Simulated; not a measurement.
Computed results, one entry a study.

```
! title: Y2COF MXene monolayer in a perpendicular field
! method: plane-wave DFT, PBE-D3(BJ), built-in PAW (and 1 further level or step)
! program: unnamed code
! settings of one run: cutoff 420 eV, 18×18×1 k-mesh, smearing width 0.02585 eV, collinear spin, 1 layers, stack Y2COF MXene monolayer, starting moments 0.01 0.06 0.63 0 0.04 μB
! cost: 4 runs, 3.5 min in all on 2 threads of Intel Xeon 6975P-C (Granite Rapids), shared host (the runs of this entry)
! notes: The run is spin-polarised, with a total moment of 1.00 μB a cell (absolute 1.03). The program’s warnings: xc potential rough in thin density. There is no gap over 0.03 eV, with or without the field. For an open d or f shell that can be the fault of a semilocal functional without a Hubbard term. Spin-orbit coupling is left out. The MXene’s terminations sit over the metal atoms of its far layer; the site over carbon or nitrogen, which some compounds prefer, was not run.
! gap without field: none
! work function, upper face: 5.61 eV
! step between the vacuum levels: 1.08 eV
! equivalent conductor thickness, atoms held: 5.53 Å
CELL_PARAMETERS angstrom
3.53797 0.00000 0.00000
-1.76898 3.06397 0.00000
0.00000 0.00000 23.03442
ATOMIC_POSITIONS crystal
F 0.33333 0.66667 0.39072
Y 0.66667 0.33333 0.44303
C 0.00000 0.00000 0.49887
Y 0.33333 0.66667 0.57799
O 0.66667 0.33333 0.60928
```

[Logs are printed without paths, hosts, clocks, repeated set-up lines and the standing remarks that a program may print on its own settings, such as how far it seeks lower states.]

[Hosts, paths, dates, database ids (printed as entryN), source tags and the programs' standing remarks are cut or masked in the printed files.]

[Maps of the electrostatic potential energy from the program leave out the sawtooth potential of an applied field or a dipole correction, so their vacuum need not be flat; planar profiles and work functions include it.]
